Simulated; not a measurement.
Records of electronic-structure calculations.

```json
{"subject": "BiN (model cell, started as CsCl type): relaxing the cell for a phonon run", "lattice_ang": [[3.1376, 0.0, 0.0], [0.0, 3.1376, 0.0], [0.0, 0.0, 3.1376]], "atoms": [["Bi", 1.0, 0.0, 0.0], ["N", 0.5, 0.5, 0.5]], "method": "DFT PBEsol, scalar-relativistic, plane waves, PAW", "program": "unnamed code", "settings_of_one_run": "cutoff 420 eV, 16×16×16 k-mesh, Methfessel-Paxton occupations, smearing width 0.2 eV", "cost": "4 runs, 9.7 s in all on 4 threads of Arm Neoverse V2, shared host (the runs of this entry)", "notes": "The structure was built from a prototype and need not be the compound’s stable phase. Spin-orbit coupling is left out, which can matter for the heavy elements here. The starting cell was built on a prototype and not taken from a measurement, so the phase need not exist.", "results": {"space_group_after_relaxation_within_0p01_a": "Pm-3m", "lattice_constant_a": "3.138 Å", "lattice_constant_b": "3.138 Å", "lattice_constant_c": "3.138 Å", "volume_per_atom": "15.4 Å³"}}
```

[Logs are printed without paths, hosts, clocks, repeated set-up lines and the standing remarks that a program may print on its own settings, such as how far it seeks lower states.]

[Hosts, paths, dates, database ids (printed as entryN), source tags and the programs' standing remarks are cut or masked in the printed files.]
